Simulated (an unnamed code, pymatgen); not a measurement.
**What does RbSnBi look like in a diffractometer?**

Space group P6_3/mmc (no. 194), a = 5.7650 Å, c = 7.2848 Å.

| site | atom | x | y | z |
| --- | --- | --- | --- | --- |
| 2a | Bi | 0 | 0 | 0 |
| 2c | Sn | 1/3 | 2/3 | 1/4 |
| 2d | Rb | 1/3 | 2/3 | 3/4 |

A made-up structure: cell and coordinates come from a r2SCAN relaxation of a made-up starting structure.

Q: Which lines appear with neutrons of λ = 1.5402 Å between 10° and 65°, and how strong are they (lines of intensity 1 or more; isotropic B of 0.18 Å² (Bi), 0.19 Å² (Sn) and 0.33 Å² (Rb))?

| 2θ (°) | d (Å) | I | hkl |
| --- | --- | --- | --- |
| 17.746 | 4.9927 | 2.2 | 100 |
| 24.412 | 3.6424 | 2.5 | 002 |
| 30.343 | 2.9426 | 100.0 | 102 |
| 30.991 | 2.8825 | 99.3 | 110 |
| 39.839 | 2.2603 | 5.8 | 112 |
| 43.924 | 2.0591 | 50.3 | 202 |
| 50.029 | 1.8212 | 13.8 | 004 |
| 54.724 | 1.6755 | 68.7 | 212 |
| 55.128 | 1.6642 | 35.0 | 300 |
| 60.024 | 1.5396 | 60.9 | 114 |
| 61.161 | 1.5137 | 2.7 | 302 |
| 64.596 | 1.4413 | 27.1 | 220 |

The strongest lines are 102 at 30.34°, 110 at 30.99° and 212 at 54.72°. These are simulated lines (pymatgen; kinematic powder neutron diffraction, constant wavelength, bound coherent scattering lengths of natural elements, Lorentz factor 1/(sin² θ cos θ), nuclear scattering alone).

Intensity goes as |F|² × multiplicity × Lorentz factor, with F = Σ b exp(−B s²) × Σ exp 2πi(hx + ky + lz) over the elements, s = sin θ/λ (b in fm):

| hkl | s (Å⁻¹) | Bi: b·T × phase sum | Sn: b·T × phase sum | Rb: b·T × phase sum | abs F | m | L | I |
| --- | --- | --- | --- | --- | --- | --- | --- | --- |
| 102 | 0.170 | 8.49 × (2.00) | 6.19 × (1.00) | 7.02 × (1.00) | 30.2 | 12 | 15.1 | 100.0 |
| 202 | 0.243 | 8.44 × (2.00) | 6.16 × (1.00) | 6.95 × (1.00) | 30.0 | 12 | 7.7 | 50.3 |
| 112 | 0.221 | 8.46 × (2.00) | 6.17 × (-2.00) | 6.98 × (-2.00) | 9.4 | 12 | 9.2 | 5.8 |

For 102, |F| is 70 % of what all atoms in phase would give; for 112 it is 22 %.

What the underlying runs cost (RbSnBi), all on 4 threads of Arm Neoverse V1, shared host:

| program | run | level | atoms | k-mesh | cutoff | wall time |
| --- | --- | --- | --- | --- | --- | --- |
| pymatgen | neutron powder pattern | – | – | – | – | 1.4 s |
| unnamed code | cell relaxation | r2SCAN | 6 | 6×6×3 | 500 eV | 33 s |

[A formula made up here can match a known compound.]
